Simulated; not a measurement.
# TlBi (model cell, started as wurtzite): phonon inputs changed, part 2 of 2

Aim: a phonon run on TlBi (model cell, started as wurtzite) at the usual settings, then tests of other inputs against it.

DFT PBEsol, scalar-relativistic, plane waves, PAW.

So far, lowest optical zone-centre mode (cm⁻¹): step 2 (linear response at the zone centre) 4.65; step 3 (phonons on a q mesh) 4.65.

The structure was built from a prototype and need not be the compound's stable phase.

## 5. Test: response accuracy low

The change under test: response accuracy low. The key sets when the response loops end.

The input, input.yaml:

```yaml
crystal:
  lattice:
    - [4.8438373941, 0.0, 0.0]
    - [-2.4219186971, 4.1948862351, 0.0]
    - [0.0, 0.0, 7.9220757122]
  atoms:
    - { symbol: Tl, position: [0.3333333333, 0.6666666667, -0.0007403796] }
    - { symbol: Tl, position: [0.6666666667, 0.3333333333, 0.4992596204] }
    - { symbol: Bi, position: [0.3333333333, 0.6666666667, 0.3757403796] }
    - { symbol: Bi, position: [0.6666666667, 0.3333333333, 0.8757403796] }
kpoints:
  mp_grid: { grid: [12, 12, 6] }
hamiltonian:
  xc: pbesol
scf:
  occupations: { method: methfessel_paxton, width: 0.2 }
output:
  eigenvalues: true
phonons:
  method: dfpt
  qmesh: [2, 2, 1]
  temperatures: { t_max: 1000, t_step: 50 }
  qpath:
    path:
      - [[0.0, 0.0, 0.0], [0.5, 0.0, 0.0], [0.33333333, 0.33333333, 0.0], [0.0, 0.0, 0.0], [0.0, 0.0, 0.5], [0.5, 0.0, 0.5], [0.33333333, 0.33333333, 0.5], [0.0, 0.0, 0.5]]
      - [[0.5, 0.0, 0.5], [0.5, 0.0, 0.0]]
      - [[0.33333333, 0.33333333, 0.5], [0.33333333, 0.33333333, 0.0]]
    npoints: 10
  response_accuracy: low
```

The run is started by

```bash
$ dft run input.yaml --threads 4 --pin off --max-ram 7168MiB --backend cpu --events-out ev --progress --plain --runs-dir out
```

Numbers of over 12 decimals in the logs are rounded to 6 here.

What it wrote:

```text
[...]
Crystal: 4 atoms, lattice volume = 160.971 Å³
Basis set: ecut = 420 eV, 3141 PW (Γ), exchange–correlation on 72×72×108 points (8 copies of the dense FFT grid, shifted against one another)
Bands: 34, of which v1, the nominal top of the filled ones, is band 28 counted from 1 (27 counted from 0)
Symmetry: 12 space group operations
k-points: 76 of 864 (time reversal used)
[...]
SCF iter   1: F=—  HF=-47074.325054 eV  |F-HF|=—  |Δ(HF+E_count)|=         —  Δρ=2.19e-3  dr2=1.34e-2  ethr=1.77e-3  ⟨swp⟩=6.0  Hψ=11520  notcnv=0
[...]
SCF iter   9: F=-47074.319550 eV  HF=-47074.319550 eV  |F-HF|=2.91e-11  |Δ(HF+E_count)|=  2.91e-11  S|Δr|=    0.00e0  Δρ=3.87e-8  dr2=2.68e-12  ethr=1.00e-12  ⟨swp⟩=8.2  Hψ=12736  notcnv=0
SCF 1 converged in 9 iterations: F = -47074.319550 eV  dr2 = 2.68e-12
[...]
SCF converged after 9 iterations
[...]
Free energy (F): -47074.319550 eV
[...]
Internal energy: -47074.321264 eV  (E = F + TS)
E sigma→0 (E₀):  -47074.319979 eV
Entropy (-TS):   0.001713 eV (0.428 meV/atom)
Fermi energy:    6.919309 eV
[...]
--- Band table (eV; the first three rows and the last of 76) ---
  k-point 0: bands = [... 24 lower, 6.0327, 6.0607, 6.0607, 7.0455, 7.1024, 7.1024, 9.7705, 9.7705, ... 2 higher]
  k-point 1: bands = [... 24 lower, 6.1108, 6.1151, 6.1151, 7.0075, 7.0075, 7.1035, 9.8621, 9.8701, ... 2 higher]
  k-point 2: bands = [... 24 lower, 6.2711, 6.2711, 6.3383, 6.7763, 6.7763, 7.0120, 10.0576, 10.1264, ... 2 higher]
  k-point 75: bands = [... 24 lower, 4.2612, 4.2612, 5.6893, 5.6893, 7.7408, 7.7408, 11.0306, 11.0306, ... 2 higher]
[...]
ASR residual: 7.095e-4 → 0.000e0 eV/Å²; symmetrization residual: 2.680e-4 eV/Å²
  ASR residual per site (eV/Å²): 7.10e-4 7.10e-4 4.20e-4 4.20e-4
[...]
--- Phonons (arbitrary-q DFPT): 2 irreducible q on the 2×2×1 mesh ---
[...]
interpolated dispersion: 93 rows × 12 modes
[...]
```

Run time: 4.2 min. Hardware: 4 threads of Arm Neoverse V2, shared host; peak memory 3.3 GiB; 17 min of CPU time.

Numbers from this step:

```
sum-rule residual before enforcement                  : 7.10e-4 eV/Å²
lowest optical zone-centre mode                       : 4.66 cm⁻¹
lowest mode on the q mesh (acoustic modes at Γ apart) : -18.58 cm⁻¹
```

Frequencies (cm⁻¹) solved at each irreducible wavevector; negative means imaginary. Frequencies by wavevector, by row:

| q in reciprocal lattice units | star | mode 1 | mode 2 | mode 3 | mode 4 | mode 10 | mode 11 | mode 12 |
| --- | --- | --- | --- | --- | --- | --- | --- | --- |
| 0 0 0 | 1 | 0 | 0 | 0 | 4.7 | 108.8 | 111 | 111 |
| 0 -0.5 0 | 3 | -18.6 | -14 | 11.6 | 23.1 | 112.1 | 112.5 | 113.6 |

Patterns of degenerate modes are one choice out of their space. The modes at Γ (shares of kinetic energy by element, %):

| mode | frequency (cm⁻¹) | symmetry | Tl % | Bi % |
| --- | --- | --- | --- | --- |
| 1 | 0.0 | acoustic | 49 | 51 |
| 2 | 0.0 | acoustic | 49 | 51 |
| 3 | 0.0 | acoustic | 49 | 51 |
| 4 | 4.7 | E2 | 54 | 46 |
| 5 | 4.7 | E2 | 54 | 46 |
| 6 | 76.6 | B1 | 57 | 43 |
| 7 | 101.1 | B1 | 43 | 57 |
| 8 | 106.4 | A1 | 51 | 49 |
| 9 | 108.8 | E2 | 46 | 54 |
| 10 | 108.8 | E2 | 46 | 54 |
| 11 | 111.0 | E1 | 51 | 49 |
| 12 | 111.0 | E1 | 51 | 49 |

With response accuracy low the modes on the same q mesh, paired by rank, move by less than 0.1 cm⁻¹.

## 6. Test: Fermi-Dirac smearing 0.025 eV

The change under test: Fermi-Dirac smearing 0.025 eV. Smearing changes how the states near the Fermi level or the gap screen a displacement.

input.yaml, as its differences from that of step 5:

```diff
@@ -15,3 +15,3 @@
 scf:
-  occupations: { method: methfessel_paxton, width: 0.2 }
+  occupations: { method: fermi_dirac, width: 0.025 }
 output:
@@ -28,2 +28 @@
     npoints: 10
-  response_accuracy: low
```

What it wrote:

```text
Engine: dft, aarch64-unknown-linux-gnu
Pseudopotentials: kind: paw
Pseudopotential: Tl, paw, valence charge 13, recommended cutoff 420 eV (normal), Tl.paw
Pseudopotential: Bi, paw, valence charge 15, recommended cutoff 420 eV (normal), Bi.paw
Functional definition: PBEsol
  exchange = pbesol_x
  correlation = pbesol_c
Crystal: 4 atoms, lattice volume = 160.971 Å³
Basis set: ecut = 420 eV, 3141 PW (Γ), exchange–correlation on 72×72×108 points (8 copies of the dense FFT grid, shifted against one another)
Bands: 34, of which v1, the nominal top of the filled ones, is band 28 counted from 1 (27 counted from 0)
Symmetry: 12 space group operations
k-points: 76 of 864 (time reversal used)
Non-local potential: Tl, projectors of the file, l = 0: 2, l = 1: 2, l = 2: 2, l = 3: 1
Non-local potential: Bi, projectors of the file, l = 0: 2, l = 1: 2, l = 2: 2, l = 3: 2
PAW form: soft (Blöchl's): semilocal exchange-correlation on the pseudo side does not see the compensation charge
PAW frozen core: Tl, regenerated for the run's functional, and the local potential with it (the file was generated under x = pbe(κ = 0.804, μ = 0.219515), c = pbe(β = 0.066725))
PAW frozen core: Bi, regenerated for the run's functional, and the local potential with it (the file was generated under x = pbe(κ = 0.804, μ = 0.219515), c = pbe(β = 0.066725))
PAW one-centre angular grid: Tl, 590 points (default); XC on 64 Gauss nodes
PAW one-centre angular grid: Bi, 590 points (default); XC on 64 Gauss nodes
Initial density: superposition of atomic densities (neutral atoms: chi_scale 0, normalization atom), corrected by the library's trained network
Initial wavefunctions: pseudopotential atomic-orbital guess
Functional: x = pbesol(κ = 0.804, μ = 0.123457), c = pbesol(β = 0.046)
SCF iter   1: F=—  HF=-47074.325896 eV  |F-HF|=—  |Δ(HF+E_count)|=         —  Δρ=2.19e-3  dr2=1.34e-2  ethr=1.77e-3  ⟨swp⟩=6.9  Hψ=12031  notcnv=0
preconditioner: auto → LDOS  [metal: Δε(μ)=0.013 eV  Ē_g=16.329 eV  σ=0.025 eV  W_gap=0.13  n_scr=34 (ndim 8)  ℏωp=21.9 eV  f_vac=0.128  D(μ)=0.96/eV (n_scr^D=2)  β→1.0]
SCF iter   2: F=—  HF=-47074.323501 eV  |F-HF|=—  |Δ(HF+E_count)|=   2.39e-3  Δρ=2.00e-3  dr2=7.09e-3  ethr=2.40e-5  ⟨swp⟩=2.8  Hψ=5817  notcnv=0  defer=75
SCF iter   3: F=—  HF=-47074.320425 eV  |F-HF|=—  |Δ(HF+E_count)|=   3.08e-3  Δρ=2.14e-4  dr2=1.25e-4  ethr=1.27e-5  ⟨swp⟩=2.0  Hψ=5018  notcnv=0  defer=75
SCF iter   4: F=—  HF=-47074.320414 eV  |F-HF|=—  |Δ(HF+E_count)|=   1.08e-5  Δρ=5.91e-5  dr2=7.99e-6  ethr=2.23e-7  ⟨swp⟩=2.0  Hψ=3876  notcnv=0  defer=75
SCF iter   5: F=—  HF=-47074.320414 eV  |F-HF|=—  |Δ(HF+E_count)|=   8.19e-7  Δρ=1.50e-5  dr2=4.19e-7  ethr=1.43e-8  ⟨swp⟩=2.0  Hψ=4640  notcnv=0  defer=75
SCF iter   6: F=—  HF=-47074.320414 eV  |F-HF|=—  |Δ(HF+E_count)|=   2.53e-7  Δρ=3.30e-6  dr2=1.90e-8  ethr=7.48e-10  ⟨swp⟩=2.0  Hψ=3883  notcnv=0  defer=75
SCF iter   7: F=—  HF=-47074.320414 eV  |F-HF|=—  |Δ(HF+E_count)|=   2.08e-9  Δρ=7.04e-7  dr2=6.29e-10  ethr=3.39e-11  ⟨swp⟩=2.0  Hψ=4640  notcnv=0  defer=75
SCF iter   8: F=—  HF=-47074.320414 eV  |F-HF|=—  |Δ(HF+E_count)|=  4.07e-10  Δρ=1.42e-7  dr2=2.29e-11  ethr=1.12e-12  ⟨swp⟩=2.0  Hψ=4650  notcnv=0  defer=75
SCF iter   9: F=-47074.320414 eV  HF=-47074.320414 eV  |F-HF|=7.28e-12  |Δ(HF+E_count)|=  4.37e-11  Δρ=5.07e-8  dr2=4.35e-12  ethr=1.00e-12  ⟨swp⟩=9.5  Hψ=13233  notcnv=0
SCF 1 converged in 9 iterations: F = -47074.320414 eV  dr2 = 4.35e-12
[...]
phonons: the bands overlap, so this run is a metal and interpolates without the dipole-dipole term. If the crystal is really an insulator or semiconductor, its LO-TO splitting is missing
NSCF: frozen V_eff on 76 k-points
NSCF: frozen V_eff on 242 k-points
DFPT response loops at q = (0, 0, 0) (fractional): preconditioner auto → Kerker (q_TF=auto, 2.288 Å⁻¹) (partly filled bands, converged f_vac=0.118); β = 1.00, the filter's whole step (`scf.mixing.beta` (0.50) is not read by the response loops under this deck's `scf.mixing.preconditioner`; to damp them name `kerker` or `kerker_dos`, under which they read `scf.mixing.beta`, and type it under 1.00, their step now; both keys bind the ground state too); Broyden in place of MSR1
NSCF: frozen V_eff on 484 k-points
DFPT response loops at q = (0, -0.5, 0) (fractional): mixed as the last ones told, above
```

The job ended after 4.1 min (4 threads; peak memory 3.2 GiB).

The run was cut off at the time limit after its SCF cycle had converged; no result of it is taken.

The program's message: “Warning: RAYON”

## 7. Summary of results

```yaml
highest_optical_mode_at_the_zone_centre_no_lo_to_term_base: 111 cm⁻¹
lowest_optical_zone_centre_mode_base: 4.7 cm⁻¹
highest_optical_mode_at_the_zone_centre_no_lo_to_term_response_accuracy_low: 111 cm⁻¹
lowest_optical_zone_centre_mode_response_accuracy_low: 4.7 cm⁻¹
```

Of the tests that ran, the largest move (4.3 cm⁻¹) comes with looser force threshold. With finite displacements and looser force threshold in place of linear response, the modes at Γ move by up to 4.3 cm⁻¹, and the result is not to be trusted. With response accuracy low the modes on the same q mesh, paired by rank, move by less than 0.1 cm⁻¹. With Fermi-Dirac smearing 0.025 eV the run was stopped at its time limit after 245 s, which says nothing on the setting. The base run itself has imaginary modes: it ran to its end, but the structure is not a minimum. The q mesh is too sparse to interpolate, so only the solved wavevectors are given. With no gap, or one that is small against the smearing, the frequencies hang on the k mesh and the smearing, most of all near Kohn anomalies. An optical mode within 15 cm⁻¹ of zero is at the mercy of small errors in the force constants, and even its sign is uncertain. Spin-orbit coupling is left out, which can matter for the heavy elements here. The starting cell was built on a prototype and not taken from a measurement, so the phase need not exist. These are harmonic frequencies at zero temperature: anharmonic shifts, linewidths and thermal expansion are left out.

[Logs are printed without paths, hosts, clocks, repeated set-up lines and the standing remarks that a program may print on its own settings, such as how far it seeks lower states.]

[Hosts, paths, dates, database ids (printed as entryN), source tags and the programs' standing remarks are cut or masked in the printed files.]
